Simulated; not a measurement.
# NbAlGa in the AlB2 type: electron–phonon coupling and resistivity, part 2 of 5

Wanted: the electron–phonon coupling λ, α²F(ω) and the phonon-limited resistivity of NbAlGa in the AlB2 type, on meshes from cheap to dear.

DFT PBE, scalar-relativistic, plane waves, PAW; PAW set soft_1.

So far. Step 3 (Relaxing cell and atoms): The largest force is now zero by symmetry and the largest stress component 0.016 GPa. Step 4 (Relaxing tightly for phonons): The largest force is now zero by symmetry and the largest stress component 1.8e-5 GPa, small enough for phonons. The relaxed cell has a = 4.476, c = 2.816 Å (conventional setting).

The structure was built from a prototype and need not be the compound's stable phase.

## 5. Phonons: q 2×2×2, k 4×4×6

Couplings are defined for a stable lattice alone, so phonons come first.

The input, input.yaml:

```yaml
crystal:
  lattice:
    - [4.4757137384, 3.3081e-06, 0.0]
    - [-2.2378597341, 3.8760801435, 0.0]
    - [0.0, 0.0, 2.8164914985]
  atoms:
    - { symbol: Nb, position: [0.0, 0.0, 0.0] }
    - { symbol: Al, position: [0.3333333333, 0.6666666667, 0.5] }
    - { symbol: Ga, position: [0.6666666667, 0.3333333333, 0.5] }
kpoints:
  mp_grid: { grid: [4, 4, 6] }
hamiltonian:
  xc: pbe
  pseudopotentials: { kind: paw, paw: { folder: soft_1 } }
scf:
  occupations: { method: methfessel_paxton, width: 0.2 }
output:
  eigenvalues: true
phonons:
  method: dfpt
  qmesh: [2, 2, 2]
  temperatures: { t_max: 1000, t_step: 50 }
  qpath:
    path:
      - [[0.0, 0.0, 0.0], [0.5, 0.0, 0.0], [0.33333333, 0.33333333, 0.0], [0.0, 0.0, 0.0], [0.0, 0.0, 0.5], [0.5, 0.0, 0.5], [0.33333333, 0.33333333, 0.5], [0.0, 0.0, 0.5]]
      - [[0.5, 0.0, 0.5], [0.5, 0.0, 0.0]]
      - [[0.33333333, 0.33333333, 0.5], [0.33333333, 0.33333333, 0.0]]
    npoints: 10
```

On the command line:

```bash
dft run input.yaml --threads 4 --pin off --max-ram 12288MiB --backend cpu --events-out ev --progress --plain --runs-dir out
```

Numbers of over 12 decimals in the logs are rounded to 6 here.

The log of the run:

```text
[...]
Crystal: 3 atoms, lattice volume = 48.861 Å³
Basis set: ecut = 420 eV, 939 PW (Γ), exchange–correlation on 60×60×40 points (8 copies of the dense FFT grid, shifted against one another)
Bands: 19, of which v1, the nominal top of the filled ones, is band 15 counted from 1 (14 counted from 0)
Symmetry: 12 space group operations
k-points: 16 of 96 (time reversal used)
[...]
SCF iter   1: F=—  HF=-8874.048163 eV  |F-HF|=—  |Δ(HF+E_count)|=         —  Δρ=5.78e-2  dr2=2.12e0  ethr=3.10e-3  ⟨swp⟩=5.0  Hψ=1368  notcnv=0
[...]
SCF iter  10: F=-8873.401327 eV  HF=-8873.401327 eV  |F-HF|=3.64e-12  |Δ(HF+E_count)|=  2.00e-11  S|Δr|=    0.00e0  Δρ=1.15e-7  dr2=7.17e-12  ethr=1.00e-12  ⟨swp⟩=5.6  Hψ=1342  notcnv=0
SCF 1 converged in 10 iterations: F = -8873.401327 eV  dr2 = 7.17e-12
[...]
phonons: the bands overlap, so this run is a metal and interpolates without the dipole-dipole term. If the crystal is really an insulator or semiconductor, its LO-TO splitting is missing
NSCF: frozen V_eff on 16 k-points
[...]
DFPT response loops at q = (0, 0, 0) (fractional): preconditioner auto → Kerker (q_TF=auto, 2.501 Å⁻¹) (partly filled bands, converged f_vac=0.000); β = 1.00, the filter's whole step (`scf.mixing.beta` (0.50) is not read by the response loops under this deck's `scf.mixing.preconditioner`; to damp them name `kerker` or `kerker_dos`, under which they read `scf.mixing.beta`, and type it under 1.00, their step now; both keys bind the ground state too); Broyden in place of MSR1
[...]
SCF converged after 10 iterations
Stability not checked: this state was not tested for a lower state beside it, because cold or Methfessel-Paxton smearing, or corrected tetrahedra, fill the levels in a way that the test cannot read (fill_not_monotonic; see scf.lower_state_search)
Free energy (F): -8873.401327 eV
[...]
Internal energy: -8873.388910 eV  (E = F + TS)
E sigma→0 (E₀):  -8873.398223 eV
Entropy (-TS):   -0.012417 eV (-4.139 meV/atom)
Fermi energy:    13.233629 eV
[...]
--- Band table (eV; the first three rows and the last of 16) ---
  k-point 0: bands = [... 11 lower, 9.6367, 11.0762, 11.7802, 14.6840, 14.6840, 16.0661, 16.0661, 18.4170]
  k-point 1: bands = [... 11 lower, 10.1151, 11.8005, 12.3099, 13.1679, 13.1679, 17.1001, 17.4959, 17.4959]
  k-point 2: bands = [... 11 lower, 11.3941, 11.3941, 11.7096, 11.7096, 13.7611, 16.3596, 16.3596, 16.8941]
  k-point 15: bands = [... 11 lower, 9.8339, 10.8750, 11.6108, 14.3575, 14.3849, 14.4348, 16.2660, 16.6491]
--- Phonons (Γ-DFPT): 6 representative perturbations + reference (Σ response iterations 18) ---
  ASR residual: 8.607e-5 → 0.000e0 eV/Å²; symmetrization residual: 1.835e-6 eV/Å²
  ASR residual per site (eV/Å²): 8.61e-5 4.12e-6 4.92e-5
  Γ frequencies (cm⁻¹): 0.00 0.00 0.00 85.52 167.32 167.32 175.54 292.22 292.22
--- Phonons (arbitrary-q DFPT): 4 irreducible q on the 2×2×2 mesh ---
  q = [0.0000, 0.0000, 0.0000] (star 1, of the zone-centre solve; hermiticity 5.14e-7, symmetrization 5.44e-8): -0.00 -0.00 0.00 85.52 167.32 167.32 175.54 292.22 292.22
  q = [0.0000, 0.0000, -0.5000] (star 1, 6 solved perturbations in 168 linear systems a pass and spin channel, the states on 40 of 96 k-point pairs; hermiticity 3.90e-7, symmetrization 1.14e-7): 141.88 141.88 148.31 207.60 208.94 208.94 276.31 312.79 312.79
[...]
sum rule: each row above includes the acoustic sum rule's correction from the zone centre's row sums; it moved no ω² by more than (0.50 cm⁻¹)²
  mesh force constants: q→R imaginary residual 2.21e-17; ASR residual 8.607e-5 → 0.000e0 eV/Å²; symmetrization residual 5.329e-15 eV/Å²
  interpolated dispersion: 93 rows × 9 modes
  density of states and harmonic sums: on the 16×16×22 q-mesh, interpolated from the force constants of a 2×2×2 supercell (no non-analytic term)
  largest difference from the sums on the solved wave vectors: F 3.61e-2 eV, S 6.48e-5 and C_V 2.87e-5 eV/K
  zero-point energy: 0.102241 eV/cell   skipped modes (ω ≤ 0): 24, of them read as no rigid motion or as one in doubt: 21 (4.155e-2 modes/cell left out, lowest -24.26 cm⁻¹)   left out of the sums: 4.68e-3 of the cell's modes: C_V's classical limit lies that fraction below 3 k_B per atom; for a crystal, a wire or a layer, F and S can be off by more, and a phonons.interpolated_qmesh denser along its periods is the remedy for the sampling
```

The job ended after 20 s (4 threads of AMD EPYC 9B14 (Zen 4), shared host; peak memory 0.57 GiB; 72 s of CPU time).

The column dr2 measures how far the density is from self-consistency, as an energy; F and HF (Harris–Foulkes) agree once it is small.

This step gave:

```
zero point energy                                                              : 0.1022 eV/cell
share of imaginary modes in the plain interpolation between solved wavevectors : 0.0045
highest frequency, solved or plainly interpolated                              : 333.7 cm⁻¹
```

Solved on the 2×2×2 mesh alone; all other wavevectors are interpolated. The phonon branches at the labelled points (cm⁻¹):

| point | branch 1 | branch 2 | branch 3 | branch 4 | branch 5 | branch 6 | branch 7 | branch 8 | branch 9 |
| --- | --- | --- | --- | --- | --- | --- | --- | --- | --- |
| Γ | 0 | 0 | 0 | 86 | 167 | 167 | 176 | 292 | 292 |
| halfway | -24 | 60 | 97 | 100 | 147 | 150 | 169 | 294 | 300 |
| M | 21 | 75 | 107 | 118 | 126 | 157 | 168 | 289 | 307 |
| halfway | 35 | 76 | 88 | 118 | 130 | 155 | 182 | 290 | 303 |
| K | 57 | 65 | 78 | 114 | 137 | 150 | 193 | 292 | 298 |
| halfway | -24 | 65 | 103 | 105 | 140 | 154 | 167 | 295 | 299 |
| Γ | 0 | 0 | 0 | 86 | 167 | 167 | 176 | 292 | 292 |
| halfway | 107 | 107 | 115 | 155 | 185 | 185 | 229 | 303 | 303 |
| A | 142 | 142 | 148 | 208 | 209 | 209 | 276 | 313 | 313 |
| halfway | 132 | 133 | 151 | 190 | 191 | 214 | 286 | 314 | 318 |
| L | 94 | 125 | 168 | 170 | 190 | 214 | 290 | 315 | 322 |
| halfway | 98 | 123 | 150 | 173 | 201 | 212 | 290 | 307 | 330 |
| H | 103 | 122 | 132 | 180 | 206 | 210 | 290 | 302 | 334 |
| halfway | 127 | 131 | 156 | 175 | 198 | 215 | 287 | 311 | 322 |
| A | 142 | 142 | 148 | 208 | 209 | 209 | 276 | 313 | 313 |
| jump to L | 94 | 125 | 168 | 170 | 190 | 214 | 290 | 315 | 322 |
| halfway | 70 | 110 | 130 | 150 | 159 | 187 | 239 | 302 | 315 |
| M | 21 | 75 | 107 | 118 | 126 | 157 | 168 | 289 | 307 |
| jump to H | 103 | 122 | 132 | 180 | 206 | 210 | 290 | 302 | 334 |
| halfway | 70 | 88 | 117 | 162 | 178 | 182 | 240 | 298 | 316 |
| K | 57 | 65 | 78 | 114 | 137 | 150 | 193 | 292 | 298 |

The phonon branches as a text plot (rows in cm⁻¹):

```
    326 |                           **********   ***     ****
    311 |    ***             ************  **************    **
    296 |****** *************        ********        ************
    282 |      *                *****        ******      **
    267 |                      *                   *       *
    252 |                    **                     *       *
    237 |
    222 |                           *        *       *       *
    207 |                   *  ***** ******** ******     **   *
    192 |        **       ** ***  ******     **  *  * *   ***  **
    177 |***   **  ** ********      *** **** *    ** **********
    162 |** ****   *** ***          ****    **   ****  **    ***
    147 |  **   ***  **        *****    *  ** ***  ****      * **
    132 |   *  ***** *      ****  *****  ** ****     * ***    * *
    117 |    ********      * *      *  *****     ****************
    103 |   ****     **   * *        ** *****        *  *** *  *
     88 |***    *  ** **** **          *         ***       **   *
     73 |   *********      *                        *****    *
     58 | **      *  **   *                           **     ****
     43 | *      *     *  *                                    *
     28 |*     **  *   ***                              *
     13 |*    *     *   *
     -2 |*   *          *
    -17 | ***        ***
         Γ    M   K     Γ       A     L   H    A|L     M|H      K
```

Lowest modes at the softest wavevector of the mesh. The modes at q = (0.000, 0.500, 0.000) (shares of kinetic energy by element, %):

| mode | frequency (cm⁻¹) | Nb % | Al % | Ga % |
| --- | --- | --- | --- | --- |
| 1 | 20.6 | 82 | 4 | 14 |
| 2 | 75.1 | 3 | 0 | 97 |
| 3 | 106.7 | 78 | 4 | 19 |
| 4 | 117.6 | 5 | 25 | 70 |
| 5 | 126.4 | 72 | 25 | 2 |
| 6 | 157.2 | 25 | 75 | 0 |

Displacements in mode 1 (20.6 cm⁻¹), the largest set to 1, in the home cell:
```
Nb1  1.00  0.00  0.00
Al2 -0.40  0.00  0.00
Ga3  0.47  0.00  0.00
```

Displacements in mode 6 (157.2 cm⁻¹), the largest set to 1, in the home cell:
```
Nb1  0.00  0.00 -0.31
Al2  0.00  0.00 -1.00
Ga3  0.00  0.00  0.04
```

Among the solved wavevectors the lowest mode, translations apart, is 20.6 cm⁻¹, so these are real on this k mesh.

## 6. Electron–phonon run: q 2×2×2, k 4×4×6, scattering 8×8×8

A first run on coarse meshes.

Changes to input.yaml since step 5:

```diff
@@ -28 +28,6 @@
     npoints: 10
+  electrical_resistivity:
+    mesh: [8, 8, 8]
+    temperatures: [20.0, 50.0, 77.0, 100.0, 150.0, 200.0, 300.0, 400.0, 600.0, 800.0]
+  superconductivity: { mesh: [8, 8, 8], eliashberg_equations: false }
+  electron_occupations: "off"
```

The log of the run:

```text
[the first part of the log is left out]
  E_nonlocal   = 12.481622
  E_hartree    = 1216.621338
  E_xc         = -267.530143
  E_vxc        = -286.959015  (∫ρ·V_xc dr)
  E_paw        = -5543.089062  (= ΣΔE_a)
  E_vpaw       = -527.892077  (= ΣTr[D̂ρ^β])
  E_aug_tail   = -0.000197  (compensation charges beyond the density's cutoff)
  E_ewald      = -2565.234357
  E_smearing   = -0.012417  (= −TS)
  E_closure    = 0.000000  (closes the sum)
  Σ components = -8873.401327   (vs F -8873.401327, Δ=0.00e0)
--- Band table (eV; the first three rows and the last of 16) ---
  k-point 0: bands = ["-41.4222", "-17.5695", "-17.5695", "-16.8854", "-1.7019", "-1.5076", "-1.5076", "-1.4227", "-1.4227", "2.6933", "9.6367", "9.6367", "11.0762", "11.7802", "14.6840", "14.6840", "16.0661", "16.0661", "18.4170"]
  k-point 1: bands = ["-41.3916", "-17.5373", "-17.5373", "-17.1584", "-1.6204", "-1.5060", "-1.5060", "-1.4628", "-1.4628", "3.2524", "10.1151", "10.1151", "11.8005", "12.3099", "13.1679", "13.1679", "17.1001", "17.4959", "17.4959"]
  k-point 2: bands = ["-41.3298", "-17.6778", "-17.4720", "-17.4720", "-1.5438", "-1.5438", "-1.5000", "-1.5000", "-1.4612", "4.8702", "10.7194", "11.3941", "11.3941", "11.7096", "11.7096", "13.7611", "16.3596", "16.3596", "16.8941"]
  k-point 15: bands = ["-41.2982", "-17.9215", "-17.4502", "-17.4454", "-1.5879", "-1.5769", "-1.4888", "-1.4790", "-1.3771", "7.3127", "8.8344", "9.8339", "10.8750", "11.6108", "14.3575", "14.3849", "14.4348", "16.2660", "16.6491"]
--- Phonons (Γ-DFPT): 6 representative perturbations + reference (Σ response iterations 26) ---
  ASR residual: 8.826e-5 → 0.000e0 eV/Å²; symmetrization residual: 2.651e-7 eV/Å²
  ASR residual per site (eV/Å²): 8.83e-5 5.66e-6 5.05e-5
  Γ frequencies (cm⁻¹): 0.00 0.00 0.00 85.52 167.32 167.32 175.54 292.22 292.22
--- Phonons (arbitrary-q DFPT): 4 irreducible q on the 2×2×2 mesh ---
  q = [0.0000, 0.0000, 0.0000] (star 1, of the zone-centre solve; hermiticity 7.42e-8, symmetrization 3.47e-9): -0.00 0.00 0.00 85.52 167.32 167.32 175.54 292.22 292.22
  q = [0.0000, 0.0000, -0.5000] (star 1, 6 solved perturbations in 168 linear systems a pass and spin channel, the states on 40 of 96 k-point pairs; hermiticity 1.60e-8, symmetrization 6.50e-9): 141.88 141.88 148.31 207.60 208.94 208.94 276.31 312.79 312.79
  q = [0.0000, -0.5000, 0.0000] (star 3, 9 solved perturbations in 324 linear systems a pass and spin channel, the states on 40 of 96 k-point pairs; hermiticity 6.54e-8, symmetrization 7.43e-9): 20.56 75.06 106.67 117.64 126.39 157.16 168.35 288.66 307.04
  q = [0.0000, -0.5000, -0.5000] (star 3, 9 solved perturbations in 324 linear systems a pass and spin channel, the states on 40 of 96 k-point pairs; hermiticity 3.67e-8, symmetrization 9.86e-9): 93.99 124.72 167.49 169.67 189.64 213.60 290.37 315.14 322.49
  sum rule: each row above includes the acoustic sum rule's correction from the zone centre's row sums; it moved no ω² by more than (0.51 cm⁻¹)²
  mesh force constants: q→R imaginary residual 2.21e-17; ASR residual 8.826e-5 → 0.000e0 eV/Å²; symmetrization residual 5.329e-15 eV/Å²
  interpolated dispersion: 93 rows × 9 modes
  density of states and harmonic sums: on the 16×16×22 q-mesh, interpolated from the force constants of a 2×2×2 supercell (no non-analytic term)
  largest difference from the sums on the solved wave vectors: F 3.61e-2 eV, S 6.48e-5 and C_V 2.87e-5 eV/K
  zero-point energy: 0.102241 eV/cell   skipped modes (ω ≤ 0): 24, of them read as no rigid motion or as one in doubt: 21 (4.155e-2 modes/cell left out, lowest -24.26 cm⁻¹)   left out of the sums: 4.68e-3 of the cell's modes: C_V's classical limit lies that fraction below 3 k_B per atom; for a crystal, a wire or a layer, F and S can be off by more, and a phonons.interpolated_qmesh denser along its periods is the remedy for the sampling
Error: electrical resistivity: the mode of lowest frequency at the wavevector [0.0000, 0.2500, 0.0000] is imaginary, -23.87 cm⁻¹ (written negative): every mode at the wavevectors of the force constants' own supercell is real, and this one is interpolated between them; take force constants of more repeats (phonons.supercell, under dfpt phonons.qmesh), or, with a block electrical_resistivity or superconductivity, name a file of force constants under which the crystal is stable (phonons.electron_phonon_force_constants)
The harmonic force constants that this run solved are whole in <dir>
```

The job ended after 24 s (4 threads; peak memory 0.57 GiB).

The run ended with an error.

The program's message: “electrical resistivity: the mode of lowest frequency at the wavevector [0.0000, 0.2500, 0.0000] is imaginary, -23.87 cm⁻¹ (written negative): every mode at the wavevectors of the force constants' own …”

The run stops because a mode is imaginary on the scattering mesh, where no scattering rate is defined; denser k meshes, other smearings and, between solved wavevectors, finer q meshes show whether the instability is real.

(Part 2 of 5 ends here.)

[Logs are printed without paths, hosts, clocks, repeated set-up lines and the standing remarks that a program may print on its own settings, such as how far it seeks lower states.]

[Hosts, paths, dates, database ids (printed as entryN), source tags and the programs' standing remarks are cut or masked in the printed files.]
